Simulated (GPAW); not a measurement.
# A GW run on PbSe (honeycomb monolayer) in GPAW, with inputs changed

Aim: change inputs of a GW run on PbSe (honeycomb monolayer) and see what moves.

Method: PBE and many-body steps on it, plane waves, in GPAW 26.7.0.

### Step 1. The starting structure

The cell holds 2 atoms: 1 Pb and 1 Se. Its edges and angles: a = 4.077 Å, b = 4.077 Å, c = 11.400 Å, α = 90.0°, β = 90.0°, γ = 120.0°. Vacuum lies along c.

Structure file:

```
Pb Se
1.0
     4.07689    0.00000    0.00000
    -2.03845    3.53069    0.00000
     0.00000    0.00000   11.40000
Pb Se
1 1
Direct
  0.33333 0.66667 0.43184
  0.66667 0.33333 0.56816
```

The structure was relaxed with PBE. The runs that relaxed it are not among those shown. Spin-orbit coupling is left out unless a step names it.

### Step 2. Base

This step: GPAW 26.7.0; G0W0 on PBE, plane waves, PAW.

Now the one-shot GW correction: screening in the RPA, then the self-energy of the levels asked for.

The input, run.py:

```python
import json
import numpy as np
from gpaw.mpi import world
from gpaw.response.g0w0 import G0W0

gw = G0W0('full.gpw',
    filename='gw',
    kpts=[0, 1],
    bands=(8, 12),
    ecut=24,
    nbands=43,
    truncation='2D',
    integrate_gamma='sphere',
    q0_correction=True,
    frequencies={'type': 'nonlinear', 'domega0': 0.15, 'omega2': 15.0},
    eta=0.1,
    nblocksmax=True)
gw.calculate()
res = {mode: {k: v for k, v in r.items() if k != 'sigma_eskwn'}
       for mode, r in gw.all_results.items()}

if world.rank == 0:
    with open('result.json', 'w') as f:
        json.dump(res, f, default=lambda x: x.tolist())
```

Started as:

```sh
> mpirun -n 4 gpaw python run.py
```

Numbers of over 12 decimals in the logs are rounded to 6 here.

The program printed:

```text
Using integrator: PointIntegrator
NonLinearFrequencyDescriptor(from 0.000 to 38.242 eV, 125 points)
Nonperiodic BCs:  [False False  True]
Using integrator: PointIntegrator
NonLinearFrequencyDescriptor(from 0.000 to 38.242 eV, 125 points)
Nonperiodic BCs:  [False False  True]
Applying analytical 2D correction to W:
    Evaluating Gamma point contribution to W on a 17x17x1 grid
  ___  _ _ _
 |   || | | |
 | | || | | |
 |__ ||_____|
 |___|

BZ k-points: Symmetries present (total): 6

  [... matrices ...]
36 k-points: 6 x 6 x 1 Monkhorst-Pack grid + [1/12,1/12,0.000000]
7 k-points in the irreducible part of the Brillouin zone
       k-points in crystal coordinates                weights
   0:     0.00000000    0.00000000    0.00000000          1/36
   1:     0.16666667    0.00000000    0.00000000          6/36
   2:     0.33333333   -0.16666667    0.00000000          6/36
   3:     0.33333333    0.00000000    0.00000000          6/36
   4:     0.33333333    0.33333333    0.00000000          2/36
   5:     0.50000000    0.33333333    0.00000000         12/36
   6:     0.50000000    0.50000000    0.00000000          3/36

Distributing spins, k-points and bands (1 x 2 x 4) over 1 process
Number of blocks: 4

Quasi particle states:
k-points (IBZ indices): [0, 1]
Band range: (8, 12)
  [... matrices ...]
Computational parameters:
Plane wave cut-off: 24 eV
Number of bands: 43
Coulomb cutoff: 2D
Broadening: 0.1 eV

fxc modes: GW
Kernel: RPA
Using full-frequency real axis integration
Summing all q:

Calculating screened Coulomb potential
2D Coulomb truncation
NonLinearFrequencyDescriptor(from 0.000 to 38.242 eV, 125 points)
Removing empty qpoint cache files...

Calculating chi0 body with:
    Ground state adapter containing:
    Number of spins: 1
    Number of kpoints: 36
    Number of irreducible kpoints: 7
    Number of completely occupied states: 10
    Number of partially occupied states: 10
    Occupied states memory: 3.41796875 M / cpu

    Linear response parametrization:
    q_c: [1.3877787807814457e-17, 1.3877787807814457e-17, 0.0]
    Number of frequency points: 125
    Planewave cutoff: 24.0
    Number of bands: 43
    Number of planewaves: 51
    Broadening (eta): 0.1
    comm.size: 4
    kncomm.size: 1
    blockcomm.size: 4

    Memory estimate of potentially large arrays:
        chi0_wGG: 1.240253 M / cpu
Integrating chi0 body.

Symmetries of q_c:
    Direct symmetries (Uq -> q): 6
    Indirect symmetries (TUq -> q): 6
In total 12 allowed symmetries.

  [... matrices ...]
7 groups of equivalent kpoints. 80.555556% reduction.

Integral kind: spectral function
Integrating chi0 head and wings.

Symmetries of q_c:
    Direct symmetries (Uq -> q): 6
    Indirect symmetries (TUq -> q): 6
In total 12 allowed symmetries.

  [... matrices ...]
7 groups of equivalent kpoints. 80.555556% reduction.

Integral kind: spectral function wings

Calculating chi0 body with:
    Ground state adapter containing:
    Number of spins: 1
    Number of kpoints: 36
    Number of irreducible kpoints: 7
    Number of completely occupied states: 10
    Number of partially occupied states: 10
[... the further q-points ...]

Results:
f:      Occupation numbers
eps:     KS-eigenvalues [eV]
vxc:     KS vxc [eV]
exx:     Exact exchange [eV]
sigma:   Self-energies [eV]
dsigma:  Self-energy derivatives
Z:       Renormalization factors
qp:      QP-energies [eV]

k-point 0 (0): (0.000, 0.000, 0.000)                GW
band       f     eps     vxc     exx   sigma  dsigma       Z      qp
                                                                   GW
   8   1.000  -1.884 -15.065 -17.229   2.027  -0.359   0.736  -1.984
   9   1.000  -1.884 -15.065 -17.229   2.028  -0.362   0.734  -1.984
  10   0.000   0.174 -10.433  -7.263  -1.907  -0.273   0.786   1.167
  11   0.000   2.972 -12.836  -8.473  -2.396  -0.361   0.735   4.417

k-point 1 (1): (0.167, 0.000, 0.000)                GW
band       f     eps     vxc     exx   sigma  dsigma       Z      qp
                                                                   GW
   8   1.000  -2.172 -14.722 -16.995   2.068  -0.354   0.739  -2.323
   9   1.000  -1.796 -12.980 -15.121   1.713  -0.355   0.738  -2.112
  10   0.000   0.840 -11.200  -7.910  -1.856  -0.289   0.776   1.952
  11   0.000   2.185 -11.235  -7.403  -2.255  -0.314   0.761   3.385
```

The job ended after 15 s (4 MPI ranks of Arm Neoverse V1, shared host; peak memory 1.5 GiB).

This step gave:

```yaml
g0w0_gap_on_the_points_computed: 3.151 eV
least_direct_g0w0_gap_on_the_computed_points: 3.151 eV
z_at_the_valence_top: 0.7343
z_at_the_conduction_bottom: 0.7859
starting_gap_on_the_mesh: 1.970 eV
k_of_the_valence_top: 0, 0, 0
k_of_the_conduction_bottom: 0, 0, 0
```

The gap on the mesh goes from 1.97 eV to 3.15 eV, a correction of +1.18 eV.

### Step 3. Response cutoff of 2 eV

Edit run.py of step 2 so:

```diff
@@ -9,4 +9,4 @@
     bands=(8, 12),
-    ecut=24,
-    nbands=43,
+    ecut=2,
+    nbands=30,
     truncation='2D',
```

Started as:

```sh
> mpirun -n 4 gpaw python run.py
```

The program printed:

```text

--- the script ended with ---
AssertionError
```

Wall time 13 s (4 MPI ranks); peak memory 0.77 GiB.

The run stopped with an error after 13 s.

The fault put into this input: response cutoff of 2 eV.

### Step 4. The runs together

Times are wall times on 4 MPI ranks of Arm Neoverse V1, shared host, good to a factor of about two.

```csv
run,mesh,bands,screening cutoff (eV),DFT gap (eV),gap on the mesh (eV),direct (eV),time
base,6×6×1,43,24,1.970,3.151,3.151,15 s
```

### Step 5. Results

```
base         : 3.151 eV
known limits : not at the basis limit; no spin-orbit coupling
```

Bands and cutoff are finite, so the gap is not at the basis limit. The miss can reach some tenths of an eV and take either sign; the mesh is an error of its own. These stock PAW sets were not made for GW; the filled d or f shell of Se lies in the frozen core, which bears on start and correction. In the G0W0 run levels were corrected at 2 k points alone, so a gap called «on the mesh» is the least over those, and an edge elsewhere would be missed. Mesh or cutoff lie under what a gap needs, so these runs test behaviour and cost; their gaps are not to be quoted. Where an edge is built on 6p states of lead, bismuth or thallium, scalar-relativistic gaps usually stand too wide, by a few tenths to over one eV. The many-body steps are scalar-relativistic: spin-orbit coupling is not in them.

[Paths, hosts, dates, memory and timing lines, banners, echoed tables and standing remarks are left out of the program output.]

[Logs are printed without paths, hosts, clocks, repeated set-up lines and the standing remarks that a program may print on its own settings, such as how far it seeks lower states.]

[Runs of the session that timed out or met a known fault of the program may be left out.]

[Hosts, paths, dates, database ids (printed as entryN), source tags and the programs' standing remarks are cut or masked in the printed files.]
